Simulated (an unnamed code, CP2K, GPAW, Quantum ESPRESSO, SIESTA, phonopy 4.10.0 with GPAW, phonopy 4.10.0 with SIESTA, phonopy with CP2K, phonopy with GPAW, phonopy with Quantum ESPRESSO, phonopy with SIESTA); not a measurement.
# Ca3Ru (Pm-3m): modes at Γ in several programs, part 2 of 3

Is this structure of Ca3Ru (Pm-3m) stable at the zone centre, and do the programs agree?

Quantum ESPRESSO 7.5; DFT PBE, scalar-relativistic, plane waves, JTH PAW pseudopotentials (first level; the others are named where they enter).

So far, highest optical zone-centre mode (no LO-TO term) (cm⁻¹): step 5 (from forces to phonons, Quantum ESPRESSO PBE (own cell)) 241.

The structure was built from a prototype and need not be the compound's stable phase.

### 7. Forces on displaced atoms, GPAW PBE (own cell)

Level of this step: DFT PBE, scalar-relativistic, plane waves, GPAW PAW setups (GPAW).

The input, forces.py:

```python
import os
import numpy as np
from ase.io import read, write
from gpaw import GPAW, PW, FermiDirac
from glob import glob
from ase.parallel import parprint, world

def calculator(label):
    return GPAW(mode=PW(600), xc='PBE', kpts={'size': (10, 10, 10), 'gamma': True}, occupations=FermiDirac(0.1),
                convergence={'forces': 1e-4, 'density': 1e-7}, maxiter=200, txt=label + '.txt')

forces = []
for name in sorted(glob('POSCAR-*')):
    atoms = read(name, format='vasp')
    atoms.calc = calculator(name.replace('POSCAR', 'disp'))
    forces.append(atoms.get_forces())
    parprint(name, 'energy', round(atoms.get_potential_energy(), 6), 'eV  largest force', round(float(abs(forces[-1]).max()), 5), 'eV/A', flush=True)
if world.rank == 0:
    np.save('forces.npy', np.array(forces))
```

The input, POSCAR:

```
Ru Ca
 1.0000000000000000
     4.7582140999999982    0.0000000000000000    0.0000000000000000
     0.0000000000000000    4.7582140999999982    0.0000000000000000
     0.0000000000000000    0.0000000000000000    4.7582140999999982
 Ru  Ca 
   1   3
Direct
  0.0000000000000000  0.0000000000000000  0.0000000000000000
  0.0000000000000000  0.5000000000000000  0.5000000000000000
  0.5000000000000000  0.0000000000000000  0.5000000000000000
  0.5000000000000000  0.5000000000000000  0.0000000000000000
```

The input, displace.py:

```python
import phonopy
from phonopy.interface.calculator import read_crystal_structure, write_supercells_with_displacements

cell, info = read_crystal_structure('POSCAR', interface_mode='vasp')
ph = phonopy.Phonopy(cell, supercell_matrix=[1, 1, 1], primitive_matrix='P')
ph.generate_displacements(distance=0.02)
write_supercells_with_displacements('vasp', ph.supercell, ph.supercells_with_displacements)
ph.save('phonopy_disp.yaml')
print(len(ph.supercells_with_displacements), 'displaced supercells of', len(ph.supercell), 'atoms')
```

Started as:

```console
$ python displace.py
$ mpirun -n 4 gpaw python forces.py
```

Output:

```text
POSCAR-001 energy -14.084457 eV  largest force 0.02495 eV/A
POSCAR-002 energy -14.083747 eV  largest force 0.08942 eV/A
```

Hardware: 4 MPI ranks of Arm Neoverse V1, shared host.

Numbers from this step:

```
net force left over, by displaced cell : 1.00e-5, 3.00e-5 eV/Å
```

The largest force components lie between 0.025 and 0.089 eV/Å.

### 8. From forces to phonons, GPAW PBE (own cell)

The input, phonons.py:

```python
import numpy as np
import phonopy

ph = phonopy.load('phonopy_disp.yaml', produce_fc=False, is_nac=False)
f = np.load('forces.npy')
ph.forces = f - f.mean(axis=1, keepdims=True)
ph.produce_force_constants()
ph.symmetrize_force_constants()
ph.run_qpoints([[0, 0, 0]])
print('THz', np.round(ph.qpoints.frequencies[0], 3))
ph.set_irreps([0, 0, 0], degeneracy_tolerance=0.05)
ph.show_irreps()
```

Started as:

```console
$ python phonons.py
```

Output:

```text
THz [-0.     0.     0.     1.548  1.548  1.548  3.483  3.483  3.483  7.199
  7.199  7.199]

-------------------------------
  Irreducible representations
-------------------------------
q-point: [0. 0. 0.]
Point group: m-3m
Point group at q-point: m-3m

Original rotation matrices:

     1         2         3         4         5         6
 --------  --------  --------  --------  --------  --------
  1  0  0  -1  0  0   0 -1  0   0  1  0  -1  0  0   1  0  0
  0  1  0   0 -1  0   1  0  0  -1  0  0   0 -1  0   0  1  0
  0  0  1   0  0 -1   0  0  1   0  0 -1   0  0  1   0  0 -1

     7         8         9        10        11        12
 --------  --------  --------  --------  --------  --------
  0  1  0   0 -1  0   1  0  0  -1  0  0   0 -1  0   0  1  0
 -1  0  0   1  0  0   0 -1  0   0  1  0  -1  0  0   1  0  0
  0  0  1   0  0 -1   0  0 -1   0  0  1   0  0 -1   0  0  1

    13        14        15        16        17        18
 --------  --------  --------  --------  --------  --------
 -1  0  0   1  0  0   0  1  0   0 -1  0   0  0  1   0  0 -1
  0  1  0   0 -1  0   1  0  0  -1  0  0   1  0  0  -1  0  0
  0  0 -1   0  0  1   0  0 -1   0  0  1   0  1  0   0 -1  0

    19        20        21        22        23        24
 --------  --------  --------  --------  --------  --------
  0  0  1   0  0 -1   0  0  1   0  0 -1   0  0  1   0  0 -1
  0 -1  0   0  1  0  -1  0  0   1  0  0   0  1  0   0 -1  0
  1  0  0  -1  0  0   0 -1  0   0  1  0  -1  0  0   1  0  0

    25        26        27        28        29        30
 --------  --------  --------  --------  --------  --------
  0  0 -1   0  0  1   0  0 -1   0  0  1   0  0 -1   0  0  1
  1  0  0  -1  0  0   0 -1  0   0  1  0  -1  0  0   1  0  0
  0 -1  0   0  1  0  -1  0  0   1  0  0   0  1  0   0 -1  0

    31        32        33        34        35        36
 --------  --------  --------  --------  --------  --------
  0  0 -1   0  0  1   0  1  0   0 -1  0   1  0  0  -1  0  0
[...]
37        38        39        40        41        42
 --------  --------  --------  --------  --------  --------
[...]
43        44        45        46        47        48
 --------  --------  --------  --------  --------  --------
[...]
Transformation matrix:

 1.000  0.000  0.000
 0.000  1.000  0.000
 0.000  0.000  1.000

Rotation matrices after transformation matrix:

     E         i        C4        S4       C4^2       sgh
 --------  --------  --------  --------  --------  --------
[...]
C4        S4       C4^2       sgh       C2        sgd
 --------  --------  --------  --------  --------  --------
[...]
C4^2       sgh       C2        sgd       C3        S6
 --------  --------  --------  --------  --------  --------
[...]
C2        sgd       C3        S6        C4        S4
 --------  --------  --------  --------  --------  --------
[...]
C3        S6        C2        sgd       C3        S6
 --------  --------  --------  --------  --------  --------
[...]
C4        S4        C3        S6        C4        S4
 --------  --------  --------  --------  --------  --------
[...]
0  1  0   0 -1  0   0  0  1   0  0 -1   0  0  1   0  0 -1
  1  0  0  -1  0  0   1  0  0  -1  0  0   0 -1  0   0  1  0

    C3        S6        C2        sgd       C3        S6
 --------  --------  --------  --------  --------  --------
  0 -1  0   0  1  0  -1  0  0   1  0  0   0 -1  0   0  1  0
  0  0  1   0  0 -1   0  0  1   0  0 -1   0  0 -1   0  0  1
 -1  0  0   1  0  0   0  1  0   0 -1  0   1  0  0  -1  0  0

    C2        sgd       C3        S6        C4        S4
 --------  --------  --------  --------  --------  --------
 -1  0  0   1  0  0   0  1  0   0 -1  0   1  0  0  -1  0  0
  0  0 -1   0  0  1   0  0 -1   0  0  1   0  0 -1   0  0  1
  0 -1  0   0  1  0  -1  0  0   1  0  0   0  1  0   0 -1  0

Character table:

  1 (  -0.000): T1u
    ( 3,   0.0) ( 3, 180.0) ( 1,   0.0) ( 1, 180.0) ( 1, 180.0) ( 1,   0.0)
    ( 1,   0.0) ( 1, 180.0) ( 1, 180.0) ( 1,   0.0) ( 1, 180.0) ( 1,   0.0)
    ( 1, 180.0) ( 1,   0.0) ( 1, 180.0) ( 1,   0.0) ( 0,   0.0) ( 0,   0.0)
    ( 1, 180.0) ( 1,   0.0) ( 0,   0.0) ( 0,   0.0) ( 1,   0.0) ( 1, 180.0)
    ( 0,   0.0) ( 0,   0.0) ( 1, 180.0) ( 1,   0.0) ( 0,   0.0) ( 0,   0.0)
    ( 1,   0.0) ( 1, 180.0) ( 0,   0.0) ( 0,   0.0) ( 1,   0.0) ( 1, 180.0)
    ( 0,   0.0) ( 0,   0.0) ( 1, 180.0) ( 1,   0.0) ( 0,   0.0) ( 0,   0.0)
    ( 1, 180.0) ( 1,   0.0) ( 0,   0.0) ( 0,   0.0) ( 1,   0.0) ( 1, 180.0)

  4 (   1.548): T1u
    ( 3,   0.0) ( 3, 180.0) ( 1,   0.0) ( 1, 180.0) ( 1, 180.0) ( 1,   0.0)
    ( 1,   0.0) ( 1, 180.0) ( 1, 180.0) ( 1,   0.0) ( 1, 180.0) ( 1,   0.0)
    ( 1, 180.0) ( 1,   0.0) ( 1, 180.0) ( 1,   0.0) ( 0,   0.0) ( 0,   0.0)
    ( 1, 180.0) ( 1,   0.0) ( 0,   0.0) ( 0,   0.0) ( 1,   0.0) ( 1, 180.0)
    ( 0,   0.0) ( 0,   0.0) ( 1, 180.0) ( 1,   0.0) ( 0,   0.0) ( 0,   0.0)
    ( 1,   0.0) ( 1, 180.0) ( 0,   0.0) ( 0,   0.0) ( 1,   0.0) ( 1, 180.0)
    ( 0,   0.0) ( 0,   0.0) ( 1, 180.0) ( 1,   0.0) ( 0,   0.0) ( 0,   0.0)
    ( 1, 180.0) ( 1,   0.0) ( 0,   0.0) ( 0,   0.0) ( 1,   0.0) ( 1, 180.0)

  7 (   3.483): T2u
[...]
10 (   7.199): T1u
    ( 3,   0.0) ( 3, 180.0) ( 1,   0.0) ( 1, 180.0) ( 1, 180.0) ( 1,   0.0)
    ( 1,   0.0) ( 1, 180.0) ( 1, 180.0) ( 1,   0.0) ( 1, 180.0) ( 1,   0.0)
    ( 1, 180.0) ( 1,   0.0) ( 1, 180.0) ( 1,   0.0) ( 0,   0.0) ( 0,   0.0)
    ( 1, 180.0) ( 1,   0.0) ( 0,   0.0) ( 0,   0.0) ( 1,   0.0) ( 1, 180.0)
    ( 0,   0.0) ( 0,   0.0) ( 1, 180.0) ( 1,   0.0) ( 0,   0.0) ( 0,   0.0)
    ( 1,   0.0) ( 1, 180.0) ( 0,   0.0) ( 0,   0.0) ( 1,   0.0) ( 1, 180.0)
    ( 0,   0.0) ( 0,   0.0) ( 1, 180.0) ( 1,   0.0) ( 0,   0.0) ( 0,   0.0)
    ( 1, 180.0) ( 1,   0.0) ( 0,   0.0) ( 0,   0.0) ( 1,   0.0) ( 1, 180.0)
```

Worked out from the results:

```
highest optical zone-centre mode (no LO-TO term) : 240.1 cm⁻¹
lowest optical zone-centre mode                  : 51.62 cm⁻¹
```

No LO-TO term; unit eigenvectors of the mass-weighted matrix. Modes at Γ, with each element's share of the kinetic energy:

| mode | frequency (cm⁻¹) | symmetry | Ru % | Ca % |
| --- | --- | --- | --- | --- |
| 1 | 0.0 | T1u | 46 | 54 |
| 2 | 0.0 | T1u | 46 | 54 |
| 3 | 0.0 | T1u | 46 | 54 |
| 4 | 51.6 | T1u | 53 | 47 |
| 5 | 51.6 | T1u | 53 | 47 |
| 6 | 51.6 | T1u | 53 | 47 |
| 7 | 116.2 | T2u | 0 | 100 |
| 8 | 116.2 | T2u | 0 | 100 |
| 9 | 116.2 | T2u | 0 | 100 |
| 10 | 240.1 | T1u | 1 | 99 |
| 11 | 240.1 | T1u | 1 | 99 |
| 12 | 240.1 | T1u | 1 | 99 |

The highest optical mode goes from 240.8 cm⁻¹ in the first level to 240.1 cm⁻¹, in a cell 1.0 % larger.

### 9. The two compared: Quantum ESPRESSO PBE JTH PAW 40 (own cell) and GPAW PBE 600 (own cell)

Modes are matched by rank at each shared wavevector, so modes of unlike symmetry can be paired where their order differs.

Worked out from the results:

```
root-mean-square difference : 0.46 cm⁻¹
largest difference          : 0.69 cm⁻¹
```

Mode numbers are those of the first run; the acoustic modes at Γ are left out. Frequencies side by side, by row:

| q (reciprocal lattice) | mode | Quantum ESPRESSO PBE JTH PAW 40 (own cell) (cm⁻¹) | GPAW PBE 600 (own cell) (cm⁻¹) |
| --- | --- | --- | --- |
| 0 0 0 | 4 | 51.23 | 51.62 |
| 0 0 0 | 5 | 51.23 | 51.62 |
| 0 0 0 | 6 | 51.23 | 51.62 |
| 0 0 0 | 7 | 116.3 | 116.2 |
| 0 0 0 | 8 | 116.3 | 116.2 |
| 0 0 0 | 9 | 116.3 | 116.2 |
| 0 0 0 | 10 | 240.8 | 240.1 |
| 0 0 0 | 11 | 240.8 | 240.1 |
| 0 0 0 | 12 | 240.8 | 240.1 |

The largest difference on the solved modes is 0.69 cm⁻¹, 0.29 % of the first level's highest frequency.

### 10. Relaxing the cell, SIESTA PBE DZP

A level has its own equilibrium cell, which is sought here; levels that aren't relaxed below take the first one's cell. Strictly confined atomic orbitals (DZP) keep the basis small; forces then carry an error of the basis and a ripple from the real-space grid.

This step: DFT PBE, numerical atomic orbitals (DZP), PseudoDojo norm-conserving pseudopotentials converted to PSML (SIESTA 5.4.2).

The input, relax.py:

```python
import os
import numpy as np
from ase.io import read, write
from ase.units import Rydberg
from ase.calculators.siesta import Siesta
from ase.calculators.siesta.parameters import Species
from ase.constraints import FixSymmetry
from ase.optimize import BFGS
from ase.filters import FrechetCellFilter

def calculator(label):
    return Siesta(label='siesta', directory=label, command='mpirun -n 4 siesta < PREFIX.fdf > PREFIX.out', xc='PBE', basis_set='DZP',
                  energy_shift=0.002 * Rydberg, mesh_cutoff=800 * Rydberg, spin='non-polarized', pseudo_path=os.path.abspath('pseudo'), symlink_pseudos=True,
                  species=[Species(symbol=e, basis_set='DZP', pseudopotential=e + '.psml') for e in ['Ru', 'Ca']],
                  fdf_arguments={'kgrid.MonkhorstPack': ['10 0 0 0.0', '0 10 0 0.0', '0 0 10 0.0'], 'SCF.DM.Tolerance': 1e-6, 'MaxSCFIterations': 200, 'SCF.MustConverge': True,
                                 'ElectronicTemperature': '0.1 eV', 'SCF.Mixer.Weight': 0.2, 'SCF.Mixer.History': 8, 'Diag.ParallelOverK': True,
                                 'Grid.CellSampling': ['0.5 0.5 0.0', '0.5 0.0 0.5', '0.0 0.5 0.5']})

atoms = read('POSCAR')
atoms.set_constraint(FixSymmetry(atoms, symprec=1e-3))
atoms.calc = calculator('relax')
opt = BFGS(FrechetCellFilter(atoms), trajectory='relax.traj')
if not opt.run(fmax=0.002, steps=80):
    raise RuntimeError('relaxation not converged')
print('cell', atoms.cell.cellpar().round(4), 'volume per atom', round(atoms.get_volume() / len(atoms), 4))
```

The input, POSCAR:

```
Ru Ca
 1.0000000000000000
     4.7429164000000013    0.0000000000000000    0.0000000000000000
     0.0000000000000000    4.7429164000000013    0.0000000000000000
     0.0000000000000000    0.0000000000000000    4.7429164000000013
 Ru  Ca 
   1   3
Direct
  0.0000000000000000  0.0000000000000000  0.0000000000000000
  0.0000000000000000  0.5000000000000000  0.5000000000000000
  0.5000000000000000  0.0000000000000000  0.5000000000000000
  0.5000000000000000  0.5000000000000000  0.0000000000000000
```

Started as:

```console
$ python relax.py
```

Output:

```text
[clock times left out]
Step          Energy          fmax
BFGS:    0    -5903.692115        2.094930
BFGS:    1    -5903.871174        1.894524
BFGS:    2    -5904.621098        0.648524
BFGS:    3    -5904.742769        0.150406
BFGS:    4    -5904.750716        0.020288
BFGS:    5    -5904.750862        0.000385
cell [ 5.203  5.203  5.203 90.    90.    90.   ] volume per atom 35.2135
```

The steps of the relaxation:

| step | energy less that of the first step (eV) | volume (Å³) |
| --- | --- | --- |
| 1 | 0.0000 | 106.69 |
| 2 | -0.1791 | 109.11 |
| 3 | -0.9290 | 126.77 |
| 4 | -1.0507 | 137.07 |
| 5 | -1.0586 | 140.34 |
| 6 | -1.0587 | 140.85 |

| conventional cell, symmetrised | before | after | change |
| --- | --- | --- | --- |
| a (Å) | 4.743 | 5.203 | +9.7 % |
| b (Å) | 4.743 | 5.203 | +9.7 % |
| c (Å) | 4.743 | 5.203 | +9.7 % |
| volume (Å³/atom) | 26.67 | 35.21 | +32.0 % |

Final coordinates:

```xyz
4
Lattice="5.2030 0.0000 0.0000 0.0000 5.2030 0.0000 0.0000 0.0000 5.2030" Properties=species:S:1:pos:R:3 pbc="T T T"
Ru    0.0000    0.0000    0.0000
Ca    0.0000    2.6015    2.6015
Ca    2.6015    0.0000    2.6015
Ca    2.6015    2.6015    0.0000
```

Worked out from the results:

```
volume per atom : 35.21 Å³
```

Its volume is 32.0 % above that of the first level, more than one functional should allow: the basis or the potentials of one of the two are at fault.

### 11. Displaced cells, SIESTA PBE DZP (own cell)

The input, forces.py:

```python
import os
import numpy as np
from ase.io import read, write
from ase.units import Rydberg
from ase.calculators.siesta import Siesta
from ase.calculators.siesta.parameters import Species
from glob import glob

def calculator(label):
    return Siesta(label='siesta', directory=label, command='mpirun -n 4 siesta < PREFIX.fdf > PREFIX.out', xc='PBE', basis_set='DZP',
                  energy_shift=0.002 * Rydberg, mesh_cutoff=800 * Rydberg, spin='non-polarized', pseudo_path=os.path.abspath('pseudo'), symlink_pseudos=True,
                  species=[Species(symbol=e, basis_set='DZP', pseudopotential=e + '.psml') for e in ['Ru', 'Ca']],
                  fdf_arguments={'kgrid.MonkhorstPack': ['10 0 0 0.0', '0 10 0 0.0', '0 0 10 0.0'], 'SCF.DM.Tolerance': 1e-6, 'MaxSCFIterations': 200, 'SCF.MustConverge': True,
                                 'ElectronicTemperature': '0.1 eV', 'SCF.Mixer.Weight': 0.2, 'SCF.Mixer.History': 8, 'Diag.ParallelOverK': True,
                                 'Grid.CellSampling': ['0.5 0.5 0.0', '0.5 0.0 0.5', '0.0 0.5 0.5']})

forces = []
for name in sorted(glob('POSCAR-*')):
    atoms = read(name, format='vasp')
    atoms.calc = calculator(name.replace('POSCAR', 'disp'))
    forces.append(atoms.get_forces())
    print(name, 'energy', round(atoms.get_potential_energy(), 6), 'eV  largest force', round(float(abs(forces[-1]).max()), 5), 'eV/A', flush=True)
np.save('forces.npy', np.array(forces))
```

The input, POSCAR:

```
Ru Ca
 1.0000000000000000
     5.2030318999999992    0.0000000000000000    0.0000000000000000
     0.0000000000000000    5.2030318999999992    0.0000000000000000
     0.0000000000000000    0.0000000000000000    5.2030318999999992
 Ru  Ca 
   1   3
Direct
  0.0000000000000000  0.0000000000000000  0.0000000000000000
  0.0000000000000000  0.5000000000000000  0.5000000000000000
  0.5000000000000000  0.0000000000000000  0.5000000000000000
  0.5000000000000000  0.5000000000000000  0.0000000000000000
```

displace.py is that of step 7.

Started as:

```console
$ python displace.py
$ python forces.py
```

Output:

```text
POSCAR-001 energy -5904.554758 eV  largest force 0.0167 eV/A
POSCAR-002 energy -5904.554174 eV  largest force 0.07687 eV/A
```

Worked out from the results:

```yaml
net_force_left_over_by_displaced_cell: 1.00e-5, 1.00e-5 eV/Å
```

The largest force components lie between 0.017 and 0.077 eV/Å.

### 12. From forces to phonons, SIESTA PBE DZP (own cell)

phonons.py is that of step 8.

Started as:

```console
$ python phonons.py
```

Output:

```text
THz [-0.    -0.     0.     1.86   1.86   1.86   3.241  3.241  3.241  6.78
  6.78   6.78 ]

-------------------------------
  Irreducible representations
-------------------------------
q-point: [0. 0. 0.]
Point group: m-3m
Point group at q-point: m-3m

Original rotation matrices:

     1         2         3         4         5         6
 --------  --------  --------  --------  --------  --------
  1  0  0  -1  0  0   0 -1  0   0  1  0  -1  0  0   1  0  0
  0  1  0   0 -1  0   1  0  0  -1  0  0   0 -1  0   0  1  0
  0  0  1   0  0 -1   0  0  1   0  0 -1   0  0  1   0  0 -1

     7         8         9        10        11        12
 --------  --------  --------  --------  --------  --------
[...]
13        14        15        16        17        18
 --------  --------  --------  --------  --------  --------
[...]
37        38        39        40        41        42
[...]
43        44        45        46        47        48
[...]
Transformation matrix:

 1.000  0.000  0.000
 0.000  1.000  0.000
 0.000  0.000  1.000

[...]
C4^2       sgh       C2        sgd       C3        S6
[...]
C2        sgd       C3        S6        C4        S4
[...]
C3        S6        C2        sgd       C3        S6
[...]
C4        S4        C3        S6        C4        S4
[...]
C3        S6        C2        sgd       C3        S6
 --------  --------  --------  --------  --------  --------
[...]
C2        sgd       C3        S6        C4        S4
 --------  --------  --------  --------  --------  --------
[...]
0  0 -1   0  0  1   0  0 -1   0  0  1   0  0 -1   0  0  1
  0 -1  0   0  1  0  -1  0  0   1  0  0   0  1  0   0 -1  0

Character table:

  1 (  -0.000): T1u
    ( 3,   0.0) ( 3, 180.0) ( 1,   0.0) ( 1, 180.0) ( 1, 180.0) ( 1,   0.0)
    ( 1,   0.0) ( 1, 180.0) ( 1, 180.0) ( 1,   0.0) ( 1, 180.0) ( 1,   0.0)
    ( 1, 180.0) ( 1,   0.0) ( 1, 180.0) ( 1,   0.0) ( 0,   0.0) ( 0,   0.0)
[...]
4 (   1.860): T1u
[...]
7 (   3.241): T2u
[...]
10 (   6.780): T1u
[...]
( 0,   0.0) ( 0,   0.0) ( 1, 180.0) ( 1,   0.0) ( 0,   0.0) ( 0,   0.0)
    ( 1, 180.0) ( 1,   0.0) ( 0,   0.0) ( 0,   0.0) ( 1,   0.0) ( 1, 180.0)
```

Worked out from the results:

```yaml
highest_optical_zone_centre_mode_no_lo_to_term: 226.2 cm⁻¹
lowest_optical_zone_centre_mode: 62.03 cm⁻¹
```

No LO-TO term; unit eigenvectors of the mass-weighted matrix. The modes at Γ (shares of kinetic energy by element, %):

| mode | frequency (cm⁻¹) | symmetry | Ru % | Ca % |
| --- | --- | --- | --- | --- |
| 1 | 0.0 | T1u | 46 | 54 |
| 2 | 0.0 | T1u | 46 | 54 |
| 3 | 0.0 | T1u | 46 | 54 |
| 4 | 62.0 | T1u | 54 | 46 |
| 5 | 62.0 | T1u | 54 | 46 |
| 6 | 62.0 | T1u | 54 | 46 |
| 7 | 108.1 | T2u | 0 | 100 |
| 8 | 108.1 | T2u | 0 | 100 |
| 9 | 108.1 | T2u | 0 | 100 |
| 10 | 226.2 | T1u | 0 | 100 |
| 11 | 226.2 | T1u | 0 | 100 |
| 12 | 226.2 | T1u | 0 | 100 |

Displacements in mode 5 (62.0 cm⁻¹), the largest set to 1:
```
Ru1  0.03 -0.93  1.00
Ca2 -0.02  0.85 -0.91
Ca3 -0.02  0.65 -0.91
Ca4 -0.02  0.85 -0.70
```

Displacements in mode 12 (226.2 cm⁻¹), the largest set to 1:
```
Ru1  0.00 -0.01 -0.04
Ca2  0.00 -0.09 -0.45
Ca3  0.00  0.20 -0.45
Ca4  0.00 -0.09  1.00
```

The highest optical mode goes from 241 cm⁻¹ in the first level to 226 cm⁻¹, in a cell 32.0 % larger, which alone would push it that way.

### 13. The two compared: Quantum ESPRESSO PBE JTH PAW 40 (own cell) and SIESTA PBE DZP (own cell)

Worked out from the results:

```
root-mean-square difference : 11.52 cm⁻¹
largest difference          : 14.67 cm⁻¹
```

Optical modes, paired by symmetry label. Frequencies side by side, by row:

| q (reciprocal lattice) | mode | Quantum ESPRESSO PBE JTH PAW 40 (own cell) (cm⁻¹) | SIESTA PBE DZP (own cell) (cm⁻¹) |
| --- | --- | --- | --- |
| 0 0 0 | 4 | 51.23 | 62.03 |
| 0 0 0 | 5 | 51.23 | 62.03 |
| 0 0 0 | 6 | 51.23 | 62.03 |
| 0 0 0 | 7 | 116.3 | 108.1 |
| 0 0 0 | 8 | 116.3 | 108.1 |
| 0 0 0 | 9 | 116.3 | 108.1 |
| 0 0 0 | 10 | 240.8 | 226.2 |
| 0 0 0 | 11 | 240.8 | 226.2 |
| 0 0 0 | 12 | 240.8 | 226.2 |

The largest difference on the solved modes is 14.7 cm⁻¹, 6.1 % of the first level's highest frequency, on a mode that goes from 241 to 226 cm⁻¹.

(Continued in part 3 of 3.)

[Host names and launcher messages were left out of these logs when they were recorded.]

[Logs are printed without paths, hosts, clocks, repeated set-up lines and the standing remarks that a program may print on its own settings, such as how far it seeks lower states.]

[Hosts, paths, dates, database ids (printed as entryN), source tags and the programs' standing remarks are cut or masked in the printed files.]
